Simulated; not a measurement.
Computed results, one entry a study.

```cif
data_taal
_symmetry_space_group_name_H-M 'Pm-3m'
_symmetry_Int_Tables_number 221
_cell_length_a 3.1965
_cell_length_b 3.1965
_cell_length_c 3.1965
_cell_angle_alpha 90.000
_cell_angle_beta 90.000
_cell_angle_gamma 90.000
_cell_volume 32.66
loop_
_atom_site_label
_atom_site_type_symbol
_atom_site_symmetry_multiplicity
_atom_site_Wyckoff_symbol
_atom_site_fract_x
_atom_site_fract_y
_atom_site_fract_z
_atom_site_occupancy
Al1 Al 1 a 0.00000 0.00000 0.00000 1
Ta1 Ta 1 b 0.50000 0.50000 0.50000 1
_calc_subject 'Is TaAl in the B2 ordering a stable metal?'
_calc_method 'DFT PBEsol, scalar-relativistic, plane waves, PAW'
_calc_program 'unnamed code'
_calc_settings_of_one_run 'cutoff 420 eV, 8×8×8 k-mesh, Methfessel-Paxton occupations, smearing width 0.2 eV, 2×2×2 q-mesh'
_calc_cost '6 runs, 35 s in all on 4 threads of Arm Neoverse V2, shared host (the runs of this entry)'
_calc_notes 'The structure was built from a prototype and need not be the compound’s stable phase. The program’s warnings: vibrations at or below zero. No spin–orbit coupling, which matters for Ta. The structure is a hand-built model. The structure was built by hand as an ordered model, and its stability against other phases was not tested.'
_calc_phonon_run_of_the_rows_without_a_label_of_their_own 'PBEsol, q 2×2×2, k 8×8×8'
_calc_softest_mode_on_the_q_mesh '-136 cm⁻¹ at q = (0.5, 0, 0.5)'
_calc_highest_frequency_solved_or_plainly_interpolated '304 cm⁻¹'
```

```cif
data_lire
_symmetry_space_group_name_H-M 'Pm-3m'
_symmetry_Int_Tables_number 221
_cell_length_a 2.9134
_cell_length_b 2.9134
_cell_length_c 2.9134
_cell_angle_alpha 90.000
_cell_angle_beta 90.000
_cell_angle_gamma 90.000
_cell_volume 24.73
loop_
_atom_site_label
_atom_site_type_symbol
_atom_site_symmetry_multiplicity
_atom_site_Wyckoff_symbol
_atom_site_fract_x
_atom_site_fract_y
_atom_site_fract_z
_atom_site_occupancy
Li1 Li 1 a 0.00000 0.00000 0.00000 1
Re1 Re 1 b 0.50000 0.50000 0.50000 1
_calc_subject 'LiRe in the B2 ordering: lattice stability ahead of a resistivity run'
_calc_method 'DFT PBE, scalar-relativistic, plane waves, PAW'
_calc_program 'unnamed code'
_calc_settings_of_one_run 'cutoff 420 eV, 8×8×8 k-mesh, Methfessel-Paxton occupations, smearing width 0.2 eV, 2×2×2 q-mesh'
_calc_cost '5 runs, 18 s in all on 4 threads of Arm Neoverse V2, shared host (the runs of this entry)'
_calc_notes 'The structure was built from a prototype and need not be the compound’s stable phase. The program’s warnings: vibrations at or below zero. No spin–orbit coupling, which matters for Re. The structure is a hand-built model. The structure was built by hand as an ordered model, and its stability against other phases was not tested.'
_calc_phonon_run_of_the_rows_without_a_label_of_their_own 'PBE, q 2×2×2, k 8×8×8'
_calc_softest_mode_on_the_q_mesh '-143 cm⁻¹ at q = (0, 0.5, 0.5)'
_calc_highest_frequency_solved_or_plainly_interpolated '572 cm⁻¹'
```

[Logs are printed without paths, hosts, clocks, repeated set-up lines and the standing remarks that a program may print on its own settings, such as how far it seeks lower states.]

[Hosts, paths, dates, database ids (printed as entryN), source tags and the programs' standing remarks are cut or masked in the printed files.]
